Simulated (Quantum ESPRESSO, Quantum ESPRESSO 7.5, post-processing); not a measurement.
# 1T-PtSSe, 1 layer, stepped through the field along the normal

What law, if any, do the results for 1T-PtSSe, 1 layer follow against the field along the normal?

Calculated with Quantum ESPRESSO 7.5; plane-wave DFT, PBE, GBRV ultrasoft pseudopotentials (geometry by pw.x at PBE-D3(BJ), GBRV ultrasoft).

This is a report of a sequence of runs, with most program output left out.

## 1. The structure

The cell holds 3 atoms: 1 Se, 1 Pt and 1 S. Cell: a = 3.660 Å, b = 3.660 Å, c = 19.122 Å, α = 90.0°, β = 90.0°, γ = 120.0°. It derives from PtSSe. Vacuum lies along c.

Set-up: Cell and atoms are relaxed without a field with a D3(BJ) correction and then held. Sawtooth field with dipole correction, 17 Å of vacuum in the starting cell, Fermi-Dirac smearing of 0.002 Ry; bands along a path at each field.

Members -0.05, 0.1, -0.1, 0.2, -0.2, 0.3 and -0.3 took the same steps and show in the table alone.

This sheet is a model structure: its symmetry is held, and its stability is not tested here.

## 2. Relaxing cell and ions of the reference

What the set-up leaves free in this member is relaxed.

Contents of ref.relax.in:

```
&control
  prefix = 'ref.relax'
  outdir = './out'
  pseudo_dir = './pseudo'
  nstep = 80
  forc_conv_thr = 0.0004
  calculation = 'vc-relax'
  etot_conv_thr = 1e-06
/
&system
  ibrav = 0
  nat = 3
  ntyp = 3
  ecutwfc = 50
  ecutrho = 250
  vdw_corr = 'grimme-d3'
  dftd3_version = 4
  occupations = 'smearing'
  smearing = 'fd'
  degauss = 0.004
/
&electrons
  conv_thr = 1e-09
  mixing_beta = 0.4
  electron_maxstep = 120
  mixing_mode = 'plain'
/
&ions
/
&cell
  cell_dofree = '2Dxy'
  press_conv_thr = 0.3
/
ATOMIC_SPECIES
  Se  78.9710  se_pbe_v1.uspp.F.UPF
  Pt  195.0840  pt_pbe_v1.4.uspp.F.UPF
  S   32.0600  s_pbe_v1.4.uspp.F.UPF
CELL_PARAMETERS angstrom
  3.66000000000000 0.00000000000000 0.00000000000000
  -1.83000000000000 3.16965297785105 0.00000000000000
  0.00000000000000 0.00000000000000 19.12240764687045
ATOMIC_POSITIONS crystal
  Se  0.666666666700 0.333333333300 0.444504696112
  Pt  0.000000000000 0.000000000000 0.508721528979
  S   0.333333333300 0.666666666700 0.555495303888
K_POINTS automatic
  12 12 1 0 0 0
```

Command:

```console
OMP_NUM_THREADS=1 mpirun -n 4 pw.x -nk 4 -in ref.relax.in > ref.relax.out
```

Elapsed: 8 min, on 4 MPI ranks of Arm Neoverse N1, shared host; peak memory 0.79 GiB; 32 min of CPU time.

Step by step:

| step | energy less that of the first step (eV) | largest force (eV/Å) | volume (Å³) |
| --- | --- | --- | --- |
| 1 | 0.0000 | 3.5380 | 221.84 |
| 2 | -0.3610 | 2.0581 | 224.93 |
| 3 | -0.5419 | 0.7002 | 227.57 |
| 4 | -0.5714 | 0.3238 | 228.10 |
| 5 | -0.5804 | 0.1392 | 227.48 |
| 6 | -0.5911 | 0.0695 | 225.98 |
| 7 | -0.6053 | 0.1938 | 222.87 |
| 8 | -0.6156 | 0.2337 | 218.77 |
| 9 | -0.6183 | 0.1312 | 217.33 |
| 10 | -0.6191 | 0.0345 | 217.02 |
| 11 | -0.6192 | 0.0066 | 217.16 |
| 12 | -0.6192 | 0.0012 | 217.20 |
| 13 | -0.6188 | 0.0011 | 217.20 |

| cell as run | before | after | change |
| --- | --- | --- | --- |
| a (Å) | 3.660 | 3.622 | -1.1 % |
| b (Å) | 3.660 | 3.622 | -1.1 % |

The atoms that moved most (Å, along periodic axes as changes of fractional coordinates times the final cell, across vacuum about the mean position):

| atom | dx | dy | dz | length |
| --- | --- | --- | --- | --- |
| S3 | 0.000 | 0.000 | 0.256 | 0.256 |
| Se1 | 0.000 | 0.000 | -0.190 | 0.190 |
| Pt2 | 0.000 | 0.000 | -0.066 | 0.066 |

Final coordinates:

```cif
data_structure
_symmetry_space_group_name_H-M 'P 1'
_symmetry_Int_Tables_number 1
_cell_length_a 3.6215
_cell_length_b 3.6215
_cell_length_c 19.1224
_cell_angle_alpha 90.000
_cell_angle_beta 90.000
_cell_angle_gamma 120.000
_cell_volume 217.20
loop_
_atom_site_label
_atom_site_type_symbol
_atom_site_fract_x
_atom_site_fract_y
_atom_site_fract_z
_atom_site_occupancy
Se1 Se 0.66667 0.33333 0.43456 1
Pt2 Pt 0.00000 0.00000 0.50526 1
S3 S 0.33333 0.66667 0.56890 1
```

 The last row is no step: it is a fresh SCF in the final cell with a new plane-wave basis, +0 meV from the row before.

Numbers from this step:

| Quantity | Value |
| --- | --- |
| free energy | -3789.7171 eV |
| Fermi energy | -0.9033 eV |

## 3. SCF with pw.x, 0 V/Å

The self-consistent run of this member.

Level of this step: plane-wave DFT, PBE, GBRV ultrasoft pseudopotentials (Quantum ESPRESSO 7.5).

Contents of m0.scf.in:

```
&control
  prefix = 'm0.scf'
  outdir = './out'
  pseudo_dir = './pseudo'
  calculation = 'scf'
  tprnfor = .true.
  tefield = .true.
  dipfield = .true.
/
&system
  ibrav = 0
  nat = 3
  ntyp = 3
  ecutwfc = 40
  ecutrho = 200
  occupations = 'smearing'
  smearing = 'fd'
  degauss = 0.002
  edir = 3
  emaxpos = 0.97
  eopreg = 0.04
  eamp = 0.0
  nbnd = 20
/
&electrons
  conv_thr = 1e-09
  mixing_beta = 0.4
  electron_maxstep = 120
  mixing_mode = 'plain'
/
ATOMIC_SPECIES
  Se  78.9710  se_pbe_v1.uspp.F.UPF
  Pt  195.0840  pt_pbe_v1.4.uspp.F.UPF
  S   32.0600  s_pbe_v1.4.uspp.F.UPF
CELL_PARAMETERS angstrom
  3.62152478900000 0.00000000000000 0.00000000000000
  -1.81076239500000 3.13633246800000 0.00000000000000
  0.00000000000000 0.00000000000000 19.12240764700000
ATOMIC_POSITIONS crystal
  Se  0.666666666700 0.333333333300 0.434561167000
  Pt  0.000000000000 0.000000000000 0.505260447200
  S   0.333333333300 0.666666666700 0.568899914800
K_POINTS automatic
  12 12 1 0 0 0
```

Command:

```console
OMP_NUM_THREADS=1 mpirun -n 4 pw.x -nk 4 -in m0.scf.in > m0.scf.out
```

It took 1.7 min on 4 MPI ranks; peak memory 0.67 GiB; 7 min of CPU time.

This step gave:

* free energy: -3788.8384 eV
* Fermi energy: -1.107 eV
* dipole along the normal: -0.04616 e·Å
* valence top, on the run's zero: -1.702 eV
* conduction bottom, on the run's zero: -0.1518 eV
* gap by band count: 1.551 eV

## 4. Electrostatic potential, 0 V/Å

plot_num = 11 writes the bare and Hartree potential, from which vacuum levels or, in a crystal, the mean potential are read.

Contents of m0.pot.in:

```
&inputpp
  prefix = 'm0.scf'
  outdir = './out'
  filplot = 'm0.pot.dat'
  plot_num = 11
/
```

Command:

```console
OMP_NUM_THREADS=1 mpirun -n 4 pp.x -in m0.pot.in > m0.pot.out
```

The job ended after 1.6 s (4 MPI ranks; peak memory 0.09 GiB).

Numbers from this step:

* slope of the potential above: 3.52e-5 eV/Å
* upper vacuum line continued to the top atoms, over the valence top: 6.340 eV
* slope of the potential below: -4.16e-5 eV/Å
* lower vacuum line continued to the bottom atoms, over the valence top: 5.605 eV
* vacuum level at the upper face over the valence top of the mesh: 6.341 eV
* vacuum level at the lower face over the valence top of the mesh: 5.605 eV

Electrostatic potential energy of an electron, with the sawtooth; zero at the highest filled level of the SCF mesh. Potential energy, planar mean against z:

z (Å), potential energy, planar mean (eV) and a bar from the least value:
```
      0.0        5.8 #############################
      0.5        5.6 #############################
      1.0        5.6 #############################
      1.5        5.6 #############################
      2.0        5.6 #############################
      2.5        5.6 #############################
      3.0        5.6 #############################
      3.5        5.6 #############################
      4.0        5.6 #############################
      4.5        5.6 #############################
      5.0        5.6 #############################
      5.5        5.6 #############################
      6.0        5.5 #############################
      6.5        5.4 #############################
      7.0        4.6 ###########################
      7.5        1.4 ######################
      8.0       -8.8 #######
      8.5      -12.1 ##
      9.0       -7.8 ########
      9.5      -13.2 
     10.0      -11.8 ##
     10.5       -8.4 #######
     11.0       -8.6 #######
     11.5        0.5 #####################
     12.0        5.1 ############################
     12.5        6.1 ##############################
     13.0        6.3 ##############################
     13.5        6.3 ##############################
     14.0        6.3 ##############################
     14.5        6.3 ##############################
     15.0        6.3 ##############################
     15.5        6.3 ##############################
     16.0        6.3 ##############################
     16.5        6.3 ##############################
     17.0        6.3 ##############################
     17.5        6.3 ##############################
     18.0        6.3 ##############################
     18.5        6.3 ##############################
     19.0        5.9 #############################
```

## 5. Bands along a path, 0 V/Å

Bands along a path place the edges.

m0.bands.in is the input of step 3 with these lines changed:

```diff
@@ -1,7 +1,6 @@
 &control
-  prefix = 'm0.scf'
+  prefix = 'm0.bands'
   outdir = './out'
   pseudo_dir = './pseudo'
-  calculation = 'scf'
-  tprnfor = .true.
+  calculation = 'bands'
   tefield = .true.
@@ -25,6 +24,6 @@
 &electrons
-  conv_thr = 1e-09
+  conv_thr = 1e-07
   mixing_beta = 0.4
   electron_maxstep = 120
-  mixing_mode = 'plain'
+  mixing_mode = 'local-TF'
 /
@@ -42,3 +41,7 @@
   S   0.333333333300 0.666666666700 0.568899914800
-K_POINTS automatic
-  12 12 1 0 0 0
+K_POINTS crystal_b
+4
+  0.0000000000 0.0000000000 0.0000000000 10
+  0.5000000000 0.0000000000 0.0000000000 10
+  0.3333333333 0.3333333333 0.0000000000 10
+  0.0000000000 0.0000000000 0.0000000000 1
```

Command:

```console
cp -r out/m0.scf.save out/m0.bands.save
cp out/m0.scf.xml out/m0.bands.xml
OMP_NUM_THREADS=1 mpirun -n 4 pw.x -nk 4 -in m0.bands.in > m0.bands.out
```

Wall time 46 s (4 MPI ranks); peak memory 0.33 GiB.

Read from the output:

```
valence top, on the run's zero       : -1.697 eV
conduction bottom, on the run's zero : -0.1520 eV
gap by band count                    : 1.545 eV
```

Band numbers count within the set of bands kept for display. Electronic bands along the path, in eV, zero at the highest filled level of the SCF mesh; v1 is the highest filled band, c1 the lowest empty one:

| point | v4 | v3 | v2 | v1 | c1 | c2 | c3 | c4 |
| --- | --- | --- | --- | --- | --- | --- | --- | --- |
| Γ | -1.22 | -0.61 | -0.11 | -0.11 | 3.10 | 3.10 | 4.71 | 5.56 |
| halfway | -2.17 | -0.61 | -0.36 | -0.20 | 1.55 | 2.66 | 5.75 | 6.07 |
| M | -2.28 | -1.87 | -1.85 | -1.39 | 2.60 | 2.83 | 5.04 | 6.43 |
| halfway | -2.45 | -2.17 | -1.27 | -0.81 | 2.02 | 2.46 | 5.78 | 7.53 |
| K | -2.67 | -2.18 | -1.00 | -0.74 | 1.68 | 2.18 | 6.37 | 8.39 |
| halfway | -2.19 | -0.89 | -0.64 | -0.02 | 1.85 | 2.01 | 6.15 | 6.67 |
| Γ | -1.22 | -0.61 | -0.11 | -0.11 | 3.10 | 3.10 | 4.71 | 5.56 |

Along this path the valence top lies between K and Γ and the conduction bottom between Γ and M.

## 6. Ground state, 0.05 V/Å

m1.scf.in is the input of step 3 with these lines changed:

```diff
@@ -1,3 +1,3 @@
 &control
-  prefix = 'm0.scf'
+  prefix = 'm1.scf'
   outdir = './out'
@@ -21,3 +21,3 @@
   eopreg = 0.04
-  eamp = 0.0
+  eamp = 0.00097235
   nbnd = 20
@@ -29,2 +29,3 @@
   mixing_mode = 'plain'
+  startingpot = 'file'
 /
```

Command:

```console
cp -r out/m0.scf.save out/m1.scf.save
OMP_NUM_THREADS=1 mpirun -n 4 pw.x -nk 4 -in m1.scf.in > m1.scf.out
```

Wall time 92 s (4 MPI ranks); peak memory 0.66 GiB; 6.1 min of CPU time.

Read from the output:

* free energy: -3788.8364 eV
* Fermi energy: -0.894 eV
* dipole along the normal: -0.03142 e·Å
* valence top, on the run's zero: -1.693 eV
* conduction bottom, on the run's zero: -0.1473 eV
* gap by band count: 1.546 eV

## 7. SCF with pw.x, 0.4 V/Å

m9.scf.in is the input of step 6 with these lines changed:

```diff
@@ -1,3 +1,3 @@
 &control
-  prefix = 'm1.scf'
+  prefix = 'm9.scf'
   outdir = './out'
@@ -21,3 +21,3 @@
   eopreg = 0.04
-  eamp = 0.00097235
+  eamp = 0.00777876
   nbnd = 20
```

Command:

```console
cp -r out/m0.scf.save out/m9.scf.save
OMP_NUM_THREADS=1 mpirun -n 4 pw.x -nk 4 -in m9.scf.in > m9.scf.out
```

The job ended after 1.9 min (4 MPI ranks; peak memory 0.66 GiB; 7.5 min of CPU time).

Read from the output:

* free energy: -3788.8435 eV
* Fermi energy: -0.8199 eV
* dipole along the normal: 0.07224 e·Å
* valence top, on the run's zero: -1.637 eV
* conduction bottom, on the run's zero: -0.1236 eV
* gap by band count: 1.514 eV

## 8. Ground state, -0.4 V/Å

m10.scf.in is the input of step 7 with these lines changed:

```diff
@@ -1,3 +1,3 @@
 &control
-  prefix = 'm9.scf'
+  prefix = 'm10.scf'
   outdir = './out'
@@ -21,3 +21,3 @@
   eopreg = 0.04
-  eamp = 0.00777876
+  eamp = -0.00777876
   nbnd = 20
```

Command:

```console
cp -r out/m0.scf.save out/m10.scf.save
OMP_NUM_THREADS=1 mpirun -n 4 pw.x -nk 4 -in m10.scf.in > m10.scf.out
```

The job ended after 2 min (4 MPI ranks; peak memory 0.67 GiB).

This step gave:

| Quantity | Value |
| --- | --- |
| free energy | -3788.8804 eV |
| Fermi energy | -0.8407 eV |
| dipole along the normal | -0.1643 e·Å |
| valence top, on the run's zero | -1.784 eV |
| conduction bottom, on the run's zero | -0.1995 eV |
| gap by band count | 1.585 eV |

## 9. The series side by side

The series in one table, energies over the lowest:

| the field along the normal | dipole (e Å) | gap along the path (eV) | upper vacuum line at the top atoms, over the zero (eV) | lower vacuum line at the bottom atoms, over the zero (eV) | energy (eV) |
| --- | --- | --- | --- | --- | --- |
| -0.4 V/Å | -0.1643 | 1.575 | 6.776 | 5.187 | 0.0000 |
| -0.3 V/Å | -0.1347 | 1.568 | 6.665 | 5.29 | 0.0149 |
| -0.2 V/Å | -0.1052 | 1.56 | 6.555 | 5.394 | 0.0269 |
| -0.1 V/Å | -0.07568 | 1.553 | 6.447 | 5.498 | 0.0360 |
| -0.05 V/Å | -0.06092 | 1.549 | 6.394 | 5.552 | 0.0394 |
| 0 V/Å | -0.04616 | 1.545 | 6.34 | 5.605 | 0.0421 |
| 0.05 V/Å | -0.03142 | 1.541 | 6.288 | 5.659 | 0.0440 |
| 0.1 V/Å | -0.01668 | 1.536 | 6.235 | 5.713 | 0.0452 |
| 0.2 V/Å | 0.01293 | 1.526 | 6.131 | 5.823 | 0.0454 |
| 0.3 V/Å | 0.04253 | 1.516 | 6.028 | 5.934 | 0.0426 |
| 0.4 V/Å | 0.07224 | 1.506 | 5.926 | 6.049 | 0.0369 |

## 10. A check by hand

4πα/A = 180.95 × 0.2950 e Å²/V / 11.358 Å² = 4.70 Å.

In linear response the energy changes by −(p₀ + p)E/2: at 0.2 V/Å, −(-0.0462 + 0.0129) × 0.2/2 = 0.0033 eV; the runs give 0.0033 eV.

## 11. Outcome

```
4πα/A from the weak fields                                                       : 4.70 Å
gap along the path, at -0.4 V/Å and at 0.4 V/Å                                   : 1.57, 1.51 eV
upper vacuum line at the top atoms, over the zero, at -0.4 V/Å and at 0.4 V/Å    : 6.78, 5.93 eV
lower vacuum line at the bottom atoms, over the zero, at -0.4 V/Å and at 0.4 V/Å : 5.19, 6.05 eV
```

What this shows: The series holds 11 members; 4πα/A from the weak fields: 4.70 Å (PBE, GBRV ultrasoft). The strongest fields leave the weak-field line by 0.3 % of the induced dipole. From -0.4 V/Å to 0.4 V/Å the gap along the path falls from 1.57 to 1.51 eV. From -0.4 V/Å to 0.4 V/Å the upper vacuum line at the top atoms, over the zero falls from 6.78 to 5.93 eV. From -0.4 V/Å to 0.4 V/Å the lower vacuum line at the bottom atoms, over the zero rises from 5.19 to 6.05 eV. Ions are held; semilocal gaps are too small; in strong fields empty levels can belong to the vacuum.

[Logs are printed without paths, hosts, clocks, repeated set-up lines and the standing remarks that a program may print on its own settings, such as how far it seeks lower states.]

[Hosts, paths, dates, database ids (printed as entryN), source tags and the programs' standing remarks are cut or masked in the printed files.]

[Maps of the electrostatic potential energy from the unnamed code leave out the sawtooth potential of an applied field or a dipole correction, so their vacuum need not be flat; planar profiles and work functions include it.]
